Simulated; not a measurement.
Computed results, one entry a study.

## Random alloy of the diamond Si-Ge line, x = 0.625 (64 atoms): cost and accuracy of settings

The cell holds 64 atoms: 40 Ge and 24 Si. Its edges and angles: a = 11.302 Å, b = 11.302 Å, c = 11.302 Å, α = 90.0°, β = 90.0°, γ = 90.0°. It derives from Si and Ge. diamond Si-Ge: 64 atoms, 40 of 64 Si sites given to Ge at random, cell and internal coordinates interpolated linearly between the end members (Vegard's rule); not relaxed, displaced by a Gaussian of 0.02 A. Lattice constants are starting values near those of PBE.

| Item | Value |
| --- | --- |
| method | Kohn-Sham DFT, PBE, PAW (set soft_2), plane waves (and 5 further levels or steps) |
| program | unnamed code |
| settings of one run | cutoff 420 eV, 1×1×1 k-mesh, Gaussian occupations, smearing width 0.05 eV, threads 4, repeats 1×1×1, PAW set soft 2 |
| cost | 10 runs, 6.3 min in all on 4 threads of Arm Neoverse V1, shared host (the runs of this entry) |
| notes | One k-point samples the zone, so gaps and level spacings can miss the band edges. At 64 atoms the run with support functions low takes roughly 4.6 times the time of plane waves (whose run also made extra analyses, so the like-for-like ratio is larger), in 10 SCF cycles against 9. The geometry was built by rule, was displaced at random and isn’t relaxed at this level: its force components are 0.37 eV/Å r.m.s. The host structure and its lattice constant were typed by rule, without a check against the phase diagram. |
| free energy per atom | -2922.6360 eV/atom |
| density | 4.117 g/cm³ |
| pressure | -0.1141 GPa |
| r.m.s. force component | 0.3728 eV/Å |
| spacing of highest filled and lowest empty level | 0.4063 eV |
| wall time of the 9 DFT runs | 6.3 min |

Tightening the reference moves its forces by 0.0011 % with the preset high at the same cutoff, within the tolerance. No finished run tests a higher cutoff or a denser k-mesh on its own, so convergence there is open. Of the other numerical variants, support functions low (0.072 %) stays within 1 % of the reference; cutoff 300 eV (1.1 %) and cutoff 250 eV (4.9 %) lie over 1 %. Among the changes of functional, dispersion, potentials or spin set against this reference, functional r2SCAN (500 eV) moves the forces most, by 28 meV/Å r.m.s. (7.6 %).

[Hosts, paths, dates, database ids (printed as entryN), source tags and the programs' standing remarks are cut or masked in the printed files.]
